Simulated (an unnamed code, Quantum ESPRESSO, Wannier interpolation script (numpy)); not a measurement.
# 1 ML Ni on Ta(110), 1 substrate layers: intrinsic spin Hall effect, part 2 of 2

Wanted: a Wannier model of 1 ML Ni on Ta(110), 1 substrate layers with spin–orbit coupling and its spin Hall conductivity.

unnamed code; PBE, plane waves, spinors with spin–orbit coupling; Wannier interpolation.

So far. Step 2 (The state with spin–orbit coupling): The moments are lost. Step 3 (Overlaps and projections): The run wrote the overlaps, projections and energies for the next step.

**4. Sums over the zone**

Level of this step: Wannier interpolation of PBE plane-wave DFT on spinors with spin-orbit coupling, norm-conserving fully relativistic potentials; rigid bands, intrinsic parts; majority spin along the axis (Wannier interpolation script (numpy)).

Now the model is summed over the zone. Several meshes show the convergence; the finer ones use the symmetry of the state to skip equivalent points.

A script picks the subspace from the projections, lowers the spread by a short descent, and takes spin and orbital operators from the orthonormalised projections. Pairs of states closer than 0.02 eV are damped in the spin and orbital sums (the key broadening serves the optics alone). Meshes are rounded to multiples of the Wannier mesh, and the results are averaged over the point group, which imposes its zeros and equalities. The tops of the windows are set anew from the energies on the Wannier mesh. The cell holds 16.1 Å along the normal, vacuum included. Logs give S/cm of that cell; tables and results give the sheet's conductance, and components with a current or field along the normal have no meaning. The axis is that of the majority spin, which the programs print as a positive magnetization.

The input, berry.in:

```
seed = w
model = projections
fermi_energy = 1.16233
temperature = 300
threads = 2
electrons = 15
meshes = 60 60 1  130 130 1  195 195 1
reduce_mesh = true
outer_window = -5.55 38.83
frozen_window = -5.55 4.16
subspace_iterations = 15
spread_steps = 150
start = atomic
broadening = 0.1
plane = -0.5 -0.5 -0.0  1 0 0  0 1 0
plane_points = 61
node_window = 0.2
node_mesh = 14
bands_file = bands.tsv
path = 0 0 0  0.5 -0.5 0  0.62500005 -0.37499995 0  0.37499995 0.37499995 0  0 0 0  0.5 0 0
check_window = 1.5
```

Run with:

```bash
$ python berry.py berry.in
```

Log:

```text
Wannier interpolation of Berry-phase quantities

 bands 184, functions 36, k-points 25 (5 5 1), neighbours 8
 states in the outer window: 140 to 166; frozen: 20 to 24
 subspace: Omega_I = 30.4655 A^2 after 15 iterations; least singular value of the projections 6.26e-02; spread descent 65 steps; share on the trial orbitals 0.9625
 total spread 42.7606 A^2
   n      centre (A)                     spread (A^2)
   1    0.0000    0.0000    7.7893     1.3472
   2    0.0000    0.0000    7.7893     1.3472
   3    0.0000    0.0000    5.7217     1.4827
   4    0.0000    0.0000    5.7217     1.4827
   5    0.0000    0.0000    6.4474     1.7722
   6    0.0000    0.0000    6.4474     1.7721
[...]
sums are averaged over 8 operations of the point group (4 with time reversal)
 Fermi level of the model for 15 electrons at 300 K: 1.1605 eV (-2 meV from the typed one)

 bands on the path within 1.5 eV of the Fermi level: miss against the run's own, r.m.s. 10.3 meV, largest 62 meV (1659 levels)
 model ready after 13 s

 anomalous Hall conductivity at the Fermi level (S/cm)
   mesh            T = 0: yz          zx          xy    |  T: yz          zx          xy       seconds   points summed
   60   60    1          0.0         0.0         0.0  |         0.0         0.0         0.0       4.7      3600
  130  130    1          0.0         0.0         0.0  |         0.0         0.0         0.0       6.0      4575
  195  195    1          0.0         0.0         0.0  |         0.0         0.0         0.0      13.0     10000
 mesh 60 60 1: spin Hall z:xy x:yz y:zx      -8.4      -4.0      10.6; orbital     280.9    -161.8     -95.2; Nernst   0.000   0.000   0.000
 mesh 130 130 1: spin Hall z:xy x:yz y:zx     -14.8      -4.0      10.8; orbital     280.6    -161.7     -94.5; Nernst   0.000   0.000   0.000
 mesh 195 195 1: spin Hall z:xy x:yz y:zx      -9.1      -4.0      10.7; orbital     280.5    -161.8     -94.8; Nernst   0.000   0.000   0.000
 largest part removed by the averaging on the shifted mesh 60 60 1 (noise of model and mesh): ahc 1, shc 15, ohc 9

 at the Fermi level, T = 300 K: states below 15.000, density of states 3.271 /eV a cell
[...]
plasma energies xx yy zz (eV):    2.767    2.518    0.000
[...]
spin Hall conductivity ((hbar/e) S/cm); rows current, columns field
   x         0.0        0.0        0.0
             0.0        0.0       -4.0
             0.0        5.8        0.0
   y         0.0        0.0       -0.9
             0.0        0.0        0.0
            10.7        0.0        0.0
   z         0.0       -9.1        0.0
            96.4        0.0        0.0
             0.0        0.0        0.0
 orbital (atom-centred) Hall conductivity ((hbar/e) S/cm); rows current, columns field
   x         0.0        0.0        0.0
             0.0        0.0     -161.8
             0.0     -507.1        0.0
   y         0.0        0.0      402.8
             0.0        0.0        0.0
           -94.8        0.0        0.0
   z         0.0      280.5        0.0
          -416.7        0.0        0.0
             0.0        0.0        0.0
 Berry curvature dipole D_ab:   0.0000   0.0253   0.0000   0.0006   0.0000   0.0000   0.0000   0.0000   0.0000

[...]
curvature map on 61 x 61 points: largest |Omega| x y z (A^2)       25.8       28.7        3.6

 touching points of neighbouring bands within 0.2 eV: 7 found (1 s; the search isn't exhaustive)
    k (fractional)              lower band  E-EF (eV)  Chern number
   0.0000  -0.5000   0.0000       15      -0.020 line or unresolved
  -0.5000   0.0000   0.0000       15      -0.020 line or unresolved
   0.3739  -0.2665   0.0000       15      -0.002 line or unresolved
  -0.2804  -0.4041   0.0000       13      -0.015 line or unresolved
  -0.4041  -0.2804   0.0000       13      -0.015 line or unresolved
   0.1368  -0.1368   0.0000       16       0.078 line or unresolved
  -0.1368   0.1368   0.0000       16       0.078 line or unresolved

 done after 40 s
```

Elapsed: 40 s, on 2 threads of Arm Neoverse V1, shared host; peak memory 0.55 GiB.

The model follows the run's bands within 1.5 eV of the Fermi energy to 10 meV r.m.s. and 62 meV at worst, inside the 50 and 400 meV that were set as limits.

Wannier model against the run's bands. The electronic bands at the labelled points (eV, zero at the Fermi level of the self-consistent run; # counts the bands kept):

```tsv
point	#11	#12	#13	#14	#15	#16	#17	#18
Γ	-0.90	-0.90	-0.65	-0.65	-0.62	-0.62	-0.12	-0.12
0.47 of the way	-1.03	-1.01	-0.93	-0.86	0.29	0.34	0.80	0.83
Y	-0.49	-0.49	-0.22	-0.22	1.61	1.61	2.10	2.10
0.47 of the way	-0.53	-0.50	-0.12	-0.07	1.19	1.32	2.00	2.01
C0	-0.54	-0.53	0.14	0.22	0.41	0.52	1.50	1.53
0.53 of the way	-0.74	-0.69	-0.28	-0.25	0.01	0.03	1.23	1.24
Σ0	-0.54	-0.53	0.14	0.22	0.41	0.52	1.50	1.53
0.47 of the way	-1.16	-1.11	-0.59	-0.54	-0.23	-0.16	0.35	0.44
Γ	-0.90	-0.90	-0.65	-0.65	-0.62	-0.62	-0.12	-0.12
0.47 of the way	-1.02	-0.91	-0.75	-0.69	-0.28	-0.24	0.26	0.32
S	-0.70	-0.70	-0.26	-0.26	-0.02	-0.02	1.25	1.25
```

The same for DFT:

```tsv
point	#11	#12	#13	#14	#15	#16	#17	#18
Γ	-0.90	-0.90	-0.65	-0.65	-0.62	-0.62	-0.12	-0.12
Y	-0.49	-0.49	-0.21	-0.21	1.60	1.60	2.09	2.09
C0	-0.54	-0.53	0.14	0.22	0.41	0.53	1.48	1.51
Σ0	-0.54	-0.53	0.14	0.22	0.41	0.53	1.48	1.51
Γ	-0.90	-0.90	-0.65	-0.65	-0.62	-0.62	-0.12	-0.12
S	-0.70	-0.70	-0.26	-0.26	0.00	0.00	1.23	1.23
```

On the meshes from coarse to fine the spin Hall component z:xy at 300 K reads -0.035, -0.061 and -0.038 (hbar/e) e²/h. The value is small, and the last step changes it by about 0.02.

T = 300 K, mesh [195, 195, 1]. Spin Hall conductivity, z:xy against shift of the Fermi energy, zero at the neutral filling:

```tsv
shift of the Fermi energy (eV)	spin Hall conductivity, z:xy ((hbar/e) e²/h)
-1.50	-1.59
-1.40	-0.62
-1.35	0.029
-1.25	-0.642
-1.20	-0.753
-1.10	0.361
-1.00	-0.097
-0.95	0.069
-0.85	0.95
-0.75	0.737
-0.70	0.721
-0.60	0.942
-0.55	1.10
-0.45	1.25
-0.35	1.14
-0.30	1.25
-0.20	0.73
-0.10	0.1
-0.05	0.093
0.00	-0.038
0.05	-0.253
0.10	-0.526
0.20	-1.16
0.30	-1.58
0.35	-1.54
0.45	-1.00
0.55	-0.49
0.60	-0.428
0.70	-1.15
0.75	-1.61
0.85	-1.54
0.95	-1.77
1.00	-1.89
1.10	-2.18
1.20	-2.35
1.25	-2.23
1.35	-1.54
1.40	-1.22
1.50	-1.10
```

The orbital current is built from atom-centred L of all projected shells; its size, and at times its sign, hang on that choice and on the model.

T = 300 K, mesh [195, 195, 1]. The orbital Hall conductivity, z:xy by shift of the Fermi energy, zero at the neutral filling:

```tsv
shift of the Fermi energy (eV)	orbital Hall conductivity, z:xy ((hbar/e) e²/h)
-1.50	3.51
-1.35	4.55
-1.20	3.90
-1.05	3.04
-0.95	4.83
-0.80	6.25
-0.65	5.94
-0.50	4.34
-0.35	1.39
-0.20	-3.28
-0.05	0.18
0.00	1.17
0.05	1.75
0.20	2.35
0.35	3.08
0.50	4.15
0.65	4.51
0.80	5.03
0.95	4.55
1.05	4.37
1.20	4.55
1.35	4.62
1.50	3.68
```

Sign(Ω) log10(1 + |Ω|/Å²), Ω along y of the filled states over k along [1.0, 0.0, 0.0] and k along [0.0, 1.0, 0.0].

Ten even steps from '0' (-1.19) to '9' (1.19), each cell a mean:
```
466788985210112578998620122234
345678977642112258899852333223
223567777764211235889875234322
112345777776422223578877422331
001234577877653333466777754221
112222346787777665677766777632
532222224677677877777776789987
863322112356677777777776788999
987542222334566677777764458889
888775322234456666778753223688
778877422223345666678763222246
357777632123333456677775221122
113677642122333345567776422111
011145532222223334566777754210
000112322222222223346788776631
210012322222221223223577777764
763222332223433222212356777788
877542222335666643221224567899
866775221124677775322222456788
776567421011467887532222234677
677666741001147788753220123456
567778973100124788987410112335
```
Columns: k along [1.0, 0.0, 0.0] from -0.5 to 0.5; rows upwards: k along [0.0, 1.0, 0.0] from -0.5 to 0.5.

**5. A changed input**

One choice of the model is changed to see whether the results hang on it: a higher frozen window.

The input, berry.in:

```
seed = w
model = projections
fermi_energy = 1.16233
temperature = 300
threads = 2
electrons = 15
meshes = 60 60 1  130 130 1
reduce_mesh = true
outer_window = -5.55 38.83
subspace_iterations = 15
spread_steps = 150
start = atomic
broadening = 0.1
frozen_window = -5.55 7.16
bands_file = bands.tsv
path = 0 0 0  0.5 -0.5 0  0.62500005 -0.37499995 0  0.37499995 0.37499995 0  0 0 0  0.5 0 0
check_window = 1.5
```

Run with:

```bash
$ python berry.py berry.in
```

Log:

```text
Wannier interpolation of Berry-phase quantities

 bands 184, functions 36, k-points 25 (5 5 1), neighbours 8
 states in the outer window: 140 to 166; frozen: 24 to 30
 subspace: Omega_I = 43.0760 A^2 after 15 iterations; least singular value of the projections 2.05e-03; spread descent 102 steps; share on the trial orbitals 0.9590
 total spread 77.2738 A^2
   n      centre (A)                     spread (A^2)
   1    0.0000    0.0000    6.9539     3.7831
   2    0.0000    0.0000    6.9574     3.7657
   3    0.0000    0.0000    5.5523     4.5914
   4    0.0000    0.0000    5.5498     4.5940
   5    0.0000    0.0000    6.8178     3.6306
   6    0.0000    0.0000    6.8189     3.5794
[...]
sums are averaged over 8 operations of the point group (4 with time reversal)
 Fermi level of the model for 15 electrons at 300 K: 1.1639 eV (+2 meV from the typed one)

 bands on the path within 1.5 eV of the Fermi level: miss against the run's own, r.m.s. 90.4 meV, largest 854 meV (1675 levels)
 model ready after 11 s

 anomalous Hall conductivity at the Fermi level (S/cm)
   mesh            T = 0: yz          zx          xy    |  T: yz          zx          xy       seconds   points summed
   60   60    1          0.0         0.0         0.0  |         0.0         0.0         0.0       4.7      3600
  130  130    1          0.0         0.0         0.0  |         0.0         0.0         0.0       6.0      4575
 mesh 60 60 1: spin Hall z:xy x:yz y:zx     209.1      -9.3       7.3; orbital     574.0    -309.6     -97.0; Nernst   0.000   0.000   0.000
 mesh 130 130 1: spin Hall z:xy x:yz y:zx     205.9      -9.2       7.2; orbital     574.8    -309.6     -97.1; Nernst   0.000   0.000   0.000
 largest part removed by the averaging on the shifted mesh 60 60 1 (noise of model and mesh): ahc 3, shc 98, ohc 29

 at the Fermi level, T = 300 K: states below 15.000, density of states 2.936 /eV a cell
[...]
plasma energies xx yy zz (eV):    2.812    3.001    0.000
[...]
spin Hall conductivity ((hbar/e) S/cm); rows current, columns field
   x         0.0        0.0        0.0
             0.0        0.0       -9.2
             0.0       13.9        0.0
   y         0.0        0.0       -0.6
             0.0        0.0        0.0
             7.2        0.0        0.0
   z         0.0      205.9        0.0
          -145.1        0.0        0.0
             0.0        0.0        0.0
 orbital (atom-centred) Hall conductivity ((hbar/e) S/cm); rows current, columns field
   x         0.0        0.0        0.0
             0.0        0.0     -309.6
             0.0     -505.3        0.0
   y         0.0        0.0      452.0
             0.0        0.0        0.0
           -97.1        0.0        0.0
   z         0.0      574.8        0.0
          -282.3        0.0        0.0
             0.0        0.0        0.0
 Berry curvature dipole D_ab:   0.0000   0.0195   0.0000  -0.0252   0.0000   0.0000   0.0000   0.0000   0.0000

[...]
done after 22 s
```

Wall time 22 s (2 threads); peak memory 0.55 GiB.

Read from the output:

```
gauge-invariant spread                             : 43.08 Å²
miss along the path near the Fermi energy, r.m.s.  : 0.09041 eV
miss along the path near the Fermi energy, largest : 0.8544 eV
total spread                                       : 77.27 Å²
```

The miss along the path goes from 10 to 90 meV r.m.s. That is beyond the limits, so its sums don't count.

**6. Another try**

One choice of the model is changed to see whether the results hang on it: another start of the spread descent.

Edit berry.in of step 5 so:

```diff
@@ -9,7 +9,7 @@
 outer_window = -5.55 38.83
+frozen_window = -5.55 4.16
 subspace_iterations = 15
 spread_steps = 150
-start = atomic
 broadening = 0.1
-frozen_window = -5.55 7.16
+start = sp3
 bands_file = bands.tsv
```

Run with:

```bash
$ python berry.py berry.in
```

Log:

```text
Wannier interpolation of Berry-phase quantities

 bands 184, functions 36, k-points 25 (5 5 1), neighbours 8
 states in the outer window: 140 to 166; frozen: 20 to 24
 subspace: Omega_I = 30.4655 A^2 after 15 iterations; least singular value of the projections 6.26e-02; spread descent 150 steps; share on the trial orbitals 0.9625
 total spread 37.8913 A^2
   n      centre (A)                     spread (A^2)
   1    0.1360   -0.5086    6.1490     1.4475
   2    0.1359   -0.5086    6.1490     1.4475
   3    0.1380    0.5063    6.1450     1.4485
   4    0.1380    0.5063    6.1450     1.4485
   5    0.0293    0.6463    7.5480     1.2392
   6    0.0293    0.6463    7.5480     1.2392
[...]
sums are averaged over 8 operations of the point group (4 with time reversal)
 Fermi level of the model for 15 electrons at 300 K: 1.1610 eV (-1 meV from the typed one)

 bands on the path within 1.5 eV of the Fermi level: miss against the run's own, r.m.s. 11.1 meV, largest 80 meV (1657 levels)
 model ready after 13 s

 anomalous Hall conductivity at the Fermi level (S/cm)
   mesh            T = 0: yz          zx          xy    |  T: yz          zx          xy       seconds   points summed
   60   60    1          0.0         0.0         0.0  |         0.0         0.0         0.0       4.7      3600
  130  130    1          0.0         0.0         0.0  |         0.0         0.0         0.0       6.4      4575
 mesh 60 60 1: spin Hall z:xy x:yz y:zx     -40.4      -3.6      13.7; orbital     293.7    -140.4    -112.0; Nernst   0.000   0.000   0.000
 mesh 130 130 1: spin Hall z:xy x:yz y:zx     -34.6      -3.6      13.5; orbital     295.9    -140.5    -111.3; Nernst   0.000   0.000   0.000
 largest part removed by the averaging on the shifted mesh 60 60 1 (noise of model and mesh): ahc 3, shc 46, ohc 14

 at the Fermi level, T = 300 K: states below 15.000, density of states 3.306 /eV a cell
[...]
plasma energies xx yy zz (eV):    2.751    2.541    0.000
[...]
spin Hall conductivity ((hbar/e) S/cm); rows current, columns field
   x         0.0        0.0        0.0
             0.0        0.0       -3.6
             0.0        4.7        0.0
   y         0.0        0.0       -1.6
             0.0        0.0        0.0
            13.5        0.0        0.0
   z         0.0      -34.6        0.0
            94.6        0.0        0.0
             0.0        0.0        0.0
 orbital (atom-centred) Hall conductivity ((hbar/e) S/cm); rows current, columns field
   x         0.0        0.0        0.0
             0.0        0.0     -140.5
             0.0     -493.8        0.0
   y         0.0        0.0      389.7
             0.0        0.0        0.0
          -111.3        0.0        0.0
   z         0.0      295.9        0.0
          -394.4        0.0        0.0
             0.0        0.0        0.0
 Berry curvature dipole D_ab:   0.0000   0.0247   0.0000   0.0008   0.0000   0.0000   0.0000   0.0000   0.0000

[...]
done after 24 s
```

Wall time 25 s (2 threads); peak memory 0.55 GiB; 36 s of CPU time.

Numbers from this step:

- gauge-invariant spread: 30.47 Å²
- miss along the path near the Fermi energy, r.m.s.: 0.01109 eV
- miss along the path near the Fermi energy, largest: 0.07995 eV
- total spread: 37.89 Å²

On the same mesh the spin Hall value goes from -0.0615 to -0.144 (hbar/e) e²/h, so this choice matters.

**7. Results**

```
state                                                                           : non-magnetic
spin Hall conductivity z:xy (spin:current,field) at 300 K                       : -0.038 (hbar/e) e²/h
orbital Hall conductivity z:xy at 300 K, atom-centred L of all projected shells : 1.17 (hbar/e) e²/h
Wannier functions                                                               : 36, miss along the path 10 meV r.m.s. near the Fermi energy
```

What this shows: The spin Hall conductivity z:xy is -0.038 (hbar/e) e²/h. The largest component of the tensor is another one, z:yx with 0.401 on the last mesh and 0.393 on the one before. In doubt: the spin Hall value (on the coarsest mesh the averaging over the point group removed a part that isn't small against it). The curvature on the map reaches about 29 Å². Only the intrinsic part is computed; wherever there are carriers, scattering adds side-jump and skew parts of either sign. The typed moments were lost or fell under 0.15 μB, so the values are those of a state taken as non-magnetic. The atoms were not relaxed.

[Logs and program files are shortened in this print: banners, set-up blocks, solver, clock and traceback lines can be left out without a mark of their own.]

[Logs are printed without paths, hosts, clocks, repeated set-up lines and the standing remarks that a program may print on its own settings, such as how far it seeks lower states.]

[Hosts, paths, dates, database ids (printed as entryN), source tags and the programs' standing remarks are cut or masked in the printed files.]

[Where a cell is said to come from a database of computed structures, the database is the Materials Project.]

[Lattice constants of own cells that a recipe calls measured were typed without a cited source.]

[This study's Quantum ESPRESSO runs used version 7.5.]
